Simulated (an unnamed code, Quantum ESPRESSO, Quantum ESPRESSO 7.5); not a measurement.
**Complex bands of KZnF3, cubic perovskite type, lattice constant set to 4.068 Å**

Aim: how fast states decay in the gap of KZnF3, cubic perovskite type, lattice constant set to 4.068 Å.

Main program and level: Quantum ESPRESSO 7.5; plane-wave DFT, LDA, GBRV ultrasoft pseudopotentials (cross-check by the unnamed code with PAW datasets).

### Step 1. Set-up

It takes space group Pm-3m (No. 221, cubic). Conventional cell: a = 4.068 Å, b = 4.068 Å, c = 4.068 Å, α = 90.00°, β = 90.00°, γ = 90.00°. Nearest to K lie 12 F at 2.88 Å. F has 2 Zn at 2.03 Å and 4 K at 2.88 Å nearest. Nearest to Zn lie 6 F at 2.03 Å. Farther neighbours and most contacts between anions are not listed.

### Step 2. Ground state

pwcond needs a cell whose third axis lies along the current and stands perpendicular to the other two.

File scf.in:

```
&control
  prefix = 'scf'
  outdir = './out'
  pseudo_dir = './pseudo'
  calculation = 'scf'
  tprnfor = .true.
/
&system
  ibrav = 0
  nat = 5
  ntyp = 3
  ecutwfc = 40
  ecutrho = 200
  occupations = 'fixed'
  nbnd = 29
/
&electrons
  conv_thr = 1e-09
  mixing_beta = 0.6
  electron_maxstep = 120
/
ATOMIC_SPECIES
  K   39.0983  k_lda_v1.4.uspp.F.UPF
  F   18.9984  f_lda_v1.4.uspp.F.UPF
  Zn  65.3800  zn_lda_v1.uspp.F.UPF
CELL_PARAMETERS angstrom
  4.06800000000000 0.00000000000000 0.00000000000000
  0.00000000000000 4.06800000000000 0.00000000000000
  0.00000000000000 0.00000000000000 4.06800000000000
ATOMIC_POSITIONS crystal
  K   0.000000000000 0.000000000000 0.000000000000
  F   0.500000000000 0.500000000000 0.000000000000
  Zn  0.500000000000 0.500000000000 0.500000000000
  F   0.500000000000 0.000000000000 0.500000000000
  F   0.000000000000 0.500000000000 0.500000000000
K_POINTS automatic
  6 6 6 0 0 0
```

On the command line:

```sh
> OMP_NUM_THREADS=1 mpirun -n 2 pw.x -nk 2 -in scf.in > scf.out
```

Output:

```text
Program PWSCF v.7.5 starts
[citation notice left out]

     Parallel version (MPI & OpenMP), running on       2 processor cores
     Number of MPI processes:                 2
     Threads/MPI process:                     1

     MPI processes distributed on     1 nodes
[...]
Current dimensions of program PWSCF are:
     Max number of different atomic species (ntypx) = 10
     Max number of k-points (npk) =  40000
     Max angular momentum in pseudopotentials (lmaxx) =  4
     Message from routine setup:
     using ibrav=0 with symmetry is DISCOURAGED, use correct ibrav instead

     K-points division:     npool     =       2
     Subspace diagonalization in iterative solution of the eigenvalue problem:
     a serial algorithm will be used

     G-vector sticks info
     --------------------
     sticks:   dense  smooth     PW     G-vecs:    dense   smooth      PW
     Sum         949     749    241                21823    15515    2721

     Using Slab Decomposition

     bravais-lattice index     =            0
     lattice parameter (alat)  =       7.6874  a.u.
     unit-cell volume          =     454.2965 (a.u.)^3
     number of atoms/cell      =            5
     number of atomic types    =            3
     number of electrons       =        50.00
     number of Kohn-Sham states=           29
     kinetic-energy cutoff     =      40.0000  Ry
     charge density cutoff     =     200.0000  Ry
     scf convergence threshold =      1.0E-09
     mixing beta               =       0.6000
     number of iterations used =            8  plain     mixing
     Exchange-correlation= SLA  PZ   NOGX NOGC
                           (   1   1   0   0   0   0   0)

     celldm(1)=   7.687406  celldm(2)=   0.000000  celldm(3)=   0.000000
     celldm(4)=   0.000000  celldm(5)=   0.000000  celldm(6)=   0.000000

     crystal axes: (cart. coord. in units of alat)
               a(1) = (   1.000000   0.000000   0.000000 )
               a(2) = (   0.000000   1.000000   0.000000 )
               a(3) = (   0.000000   0.000000   1.000000 )

     reciprocal axes: (cart. coord. in units 2 pi/alat)
               b(1) = (  1.000000  0.000000  0.000000 )
               b(2) = (  0.000000  1.000000  0.000000 )
               b(3) = (  0.000000  0.000000  1.000000 )

     PseudoPot. # 1 for K  read from file:
     ./pseudo/k_lda_v1.4.uspp.F.UPF
     Pseudo is Ultrasoft + core correction, Zval =  9.0
     Generated by new atomic code, or converted to UPF format
     Using radial grid of  841 points,  6 beta functions with:
                l(1) =   0
                l(2) =   0
                l(3) =   1
                l(4) =   1
                l(5) =   2
                l(6) =   2
     Q(r) pseudized with  6 coefficients,  rinner =    1.500   1.500   1.500
                                                       1.500   1.500

     PseudoPot. # 2 for F  read from file:
     ./pseudo/f_lda_v1.4.uspp.F.UPF
     Pseudo is Ultrasoft, Zval =  7.0
     Generated by new atomic code, or converted to UPF format
     Using radial grid of  799 points,  4 beta functions with:
                l(1) =   0
                l(2) =   0
                l(3) =   1
                l(4) =   1
     Q(r) pseudized with  8 coefficients,  rinner =    0.950   0.950   0.950

     PseudoPot. # 3 for Zn read from file:
     ./pseudo/zn_lda_v1.uspp.F.UPF
     Pseudo is Ultrasoft, Zval = 20.0
     Generated by new atomic code, or converted to UPF format
     Using radial grid of  943 points,  6 beta functions with:
                l(1) =   0
                l(2) =   0
                l(3) =   1
                l(4) =   1
                l(5) =   2
                l(6) =   2
     Q(r) pseudized with  8 coefficients,  rinner =    1.100   1.100   1.100
                                                       1.100   1.100

     atomic species   valence    mass     pseudopotential
     K                 9.00    39.09830     K ( 1.00)
     F                 7.00    18.99840     F ( 1.00)
     Zn               20.00    65.38000     Zn( 1.00)

     48 Sym. Ops., with inversion, found

   Cartesian axes

     site n.     atom                  positions (alat units)
         1        K      tau(   1) = (   0.0000000   0.0000000   0.0000000  )
         2        F      tau(   2) = (   0.5000000   0.5000000   0.0000000  )
         3        Zn     tau(   3) = (   0.5000000   0.5000000   0.5000000  )
         4        F      tau(   4) = (   0.5000000   0.0000000   0.5000000  )
         5        F      tau(   5) = (   0.0000000   0.5000000   0.5000000  )

     number of k points=    20
                       cart. coord. in units 2pi/alat
        k(    1) = (   0.0000000   0.0000000   0.0000000), wk =   0.0092593
        k(    2) = (   0.0000000   0.0000000   0.1666667), wk =   0.0555556
        k(    3) = (   0.0000000   0.0000000   0.3333333), wk =   0.0555556
        k(    4) = (   0.0000000   0.0000000  -0.5000000), wk =   0.0277778
        k(    5) = (   0.0000000   0.1666667   0.1666667), wk =   0.1111111
        k(    6) = (   0.0000000   0.1666667   0.3333333), wk =   0.2222222
        k(    7) = (   0.0000000   0.1666667  -0.5000000), wk =   0.1111111
        k(    8) = (   0.0000000   0.3333333   0.3333333), wk =   0.1111111
        k(    9) = (   0.0000000   0.3333333  -0.5000000), wk =   0.1111111
        k(   10) = (   0.0000000  -0.5000000  -0.5000000), wk =   0.0277778
[...]
k(   20) = (  -0.5000000  -0.5000000  -0.5000000), wk =   0.0092593

     Dense  grid:    21823 G-vectors     FFT dimensions: (  36,  36,  36)

     Smooth grid:    15515 G-vectors     FFT dimensions: (  32,  32,  32)

     Estimated max dynamical RAM per process >      60.50 MB

     Estimated total dynamical RAM >     115.68 MB

     Initial potential from superposition of free atoms

     starting charge      49.4971, renormalised to      50.0000
     Starting wfcs are   33 randomized atomic wfcs

     total cpu time spent up to now is        1.0 secs

     per-process dynamical memory:    51.9 Mb

     Self-consistent Calculation

     iteration #  1     ecut=    40.00 Ry     beta= 0.60
     Davidson diagonalization with overlap
     ethr =  1.00E-02,  avg # of iterations =  5.7

     total cpu time spent up to now is        1.5 secs

     total energy              =    -663.97687512 Ry
     estimated scf accuracy    <       0.72295866 Ry

     iteration #  2     ecut=    40.00 Ry     beta= 0.60
[...]
total energy              =    -664.23969365 Ry
     estimated scf accuracy    <       0.61827771 Ry

     iteration #  3     ecut=    40.00 Ry     beta= 0.60
[...]
total energy              =    -664.34007384 Ry
     estimated scf accuracy    <       0.00809798 Ry

     iteration #  4     ecut=    40.00 Ry     beta= 0.60
[...]
total energy              =    -664.34441663 Ry
     estimated scf accuracy    <       0.00439944 Ry

     iteration #  5     ecut=    40.00 Ry     beta= 0.60
[...]
total energy              =    -664.34440079 Ry
     estimated scf accuracy    <       0.00076257 Ry

     iteration #  6     ecut=    40.00 Ry     beta= 0.60
[...]
total energy              =    -664.34465147 Ry
     estimated scf accuracy    <       0.00006894 Ry

     iteration #  7     ecut=    40.00 Ry     beta= 0.60
[...]
total energy              =    -664.34466762 Ry
     estimated scf accuracy    <       0.00000067 Ry

     iteration #  8     ecut=    40.00 Ry     beta= 0.60
[...]
total energy              =    -664.34466827 Ry
     estimated scf accuracy    <       0.00000011 Ry

     iteration #  9     ecut=    40.00 Ry     beta= 0.60
[...]
total energy              =    -664.34466831 Ry
     estimated scf accuracy    <       0.00000002 Ry

     iteration # 10     ecut=    40.00 Ry     beta= 0.60
[...]
End of self-consistent calculation

          k = 0.0000 0.0000 0.0000 (  1935 PWs)   bands (ev):

  -117.3795 -72.0534 -72.0534 -72.0534 -22.3858 -16.9345 -16.2830 -16.2830
    -6.0701  -6.0701  -6.0701   0.0803   0.0803   0.0803   0.6245   0.6245
     0.6245   0.9510   0.9510   2.2039   2.2039   2.2039   2.4057   2.4057
     2.4057   7.6865  12.6897  12.6897  13.1575

          k = 0.0000 0.0000 0.1667 (  1935 PWs)   bands (ev):

  -117.3795 -72.0534 -72.0534 -72.0534 -22.3800 -16.9011 -16.3142 -16.2811
    -6.0692  -6.0580  -6.0580  -0.4676   0.0881   0.0881   0.5518   0.5518
     0.6256   0.9512   1.3054   2.1461   2.2297   2.2297   2.3399   2.4153
     2.4153   8.2325  12.8541  12.9181  13.4686

          k = 0.0000 0.0000 0.3333 (  1944 PWs)   bands (ev):

  -117.3795 -72.0534 -72.0534 -72.0534 -22.3685 -16.8218 -16.3891 -16.2774
    -6.0673  -6.0338  -6.0338  -1.1131   0.1275   0.1275   0.3892   0.3892
     0.6277   0.9516   1.4203   2.0345   2.2397   2.2397   2.3960   2.4699
     2.4699   9.5113  12.6765  13.4018  14.6423

          k = 0.0000 0.0000-0.5000 (  1936 PWs)   bands (ev):

  -117.3795 -72.0535 -72.0534 -72.0534 -22.3627 -16.7704 -16.4382 -16.2756
    -6.0661  -6.0213  -6.0213  -1.3619   0.2114   0.2114   0.2462   0.2462
     0.6287   0.9518   1.3674   1.9805   2.2327   2.2327   2.4774   2.5073
     2.5073  10.4670  12.1719  13.6605  15.0996

          k = 0.0000 0.1667 0.1667 (  1933 PWs)   bands (ev):

  -117.3795 -72.0534 -72.0534 -72.0534 -22.3747 -16.8666 -16.3266 -16.2965
    -6.0859  -6.0464  -6.0434  -0.4880  -0.4379   0.0948   0.3877   0.5039
     0.6081   1.1718   1.5256   2.0592   2.1468   2.2569   2.2656   2.4106
     2.7299   8.6913  13.0597  13.1822  13.6503

          k = 0.0000 0.1667 0.3333 (  1951 PWs)   bands (ev):

  -117.3795 -72.0535 -72.0534 -72.0534 -22.3639 -16.7839 -16.3926 -16.2995
    -6.0916  -6.0432  -6.0229  -1.1328  -0.4356   0.1297   0.1440   0.3641
     0.6013   1.2502   1.6181   2.0068   2.0831   2.2870   2.4151   2.4468
     2.9892   9.8343  12.9648  13.6215  14.6543

[...]
highest occupied, lowest unoccupied level (ev):     4.1176    7.6865

!    total energy              =    -664.34466831 Ry
     estimated scf accuracy    <          8.1E-10 Ry

     The total energy is the sum of the following terms:
     one-electron contribution =    -553.50246615 Ry
     hartree contribution      =     297.99562046 Ry
     xc contribution           =     -78.09460271 Ry
     ewald contribution        =    -330.74321990 Ry

     convergence has been achieved in  10 iterations

     Forces acting on atoms (cartesian axes, Ry/au):

     atom    1 type  1   force =     0.00000000    0.00000000    0.00000000
     atom    2 type  2   force =     0.00000000    0.00000000    0.00000000
     atom    3 type  3   force =     0.00000000    0.00000000    0.00000000
     atom    4 type  2   force =     0.00000000    0.00000000    0.00000000
     atom    5 type  2   force =     0.00000000    0.00000000    0.00000000

     Total force =     0.000000     Total SCF correction =     0.000000

[...]
=------------------------------------------------------------------------------=
   JOB DONE.
=------------------------------------------------------------------------------=
```

Run time: 6.8 s. Hardware: 2 MPI ranks of Intel Xeon 6975P-C (Granite Rapids), shared host; peak memory 0.22 GiB; 13 s of CPU time.

This step gave:

```
free energy                          : -9038.8697 eV
valence top, on the run's zero       : 4.118 eV
conduction bottom, on the run's zero : 7.686 eV
gap by band count                    : 3.569 eV
```

The program's own clock; routines nest. Time by routine:

| routine | wall time (s) | calls |
| --- | --- | --- |
| PWSCF | 5.83 | 1 |
| electrons | 4.7 | 1 |
| c_bands | 3.52 | 10 |
| cegterg | 3.16 | 100 |
| h_psi | 2.17 | 496 |
| vloc_psi | 1.75 | 496 |
| fftw | 1.73 | 19312 |
| init_run | 0.93 | 1 |
| sum_band | 0.83 | 10 |
| hinit0 | 0.39 | 1 |
| newd | 0.36 | 11 |
| calbec | 0.31 | 636 |
| wfcinit | 0.29 | 1 |
| cdiaghg | 0.26 | 486 |

The run needed 10 iterations to bring the estimated error under 1e-09 Ry.

[end of part 1 of 4]

[Logs are printed without paths, hosts, clocks, repeated set-up lines and the standing remarks that a program may print on its own settings, such as how far it seeks lower states.]

[Hosts, paths, dates, database ids (printed as entryN), source tags and the programs' standing remarks are cut or masked in the printed files.]

[Maps of the electrostatic potential energy from the unnamed code leave out the sawtooth potential of an applied field or a dipole correction, so their vacuum need not be flat; planar profiles and work functions include it.]
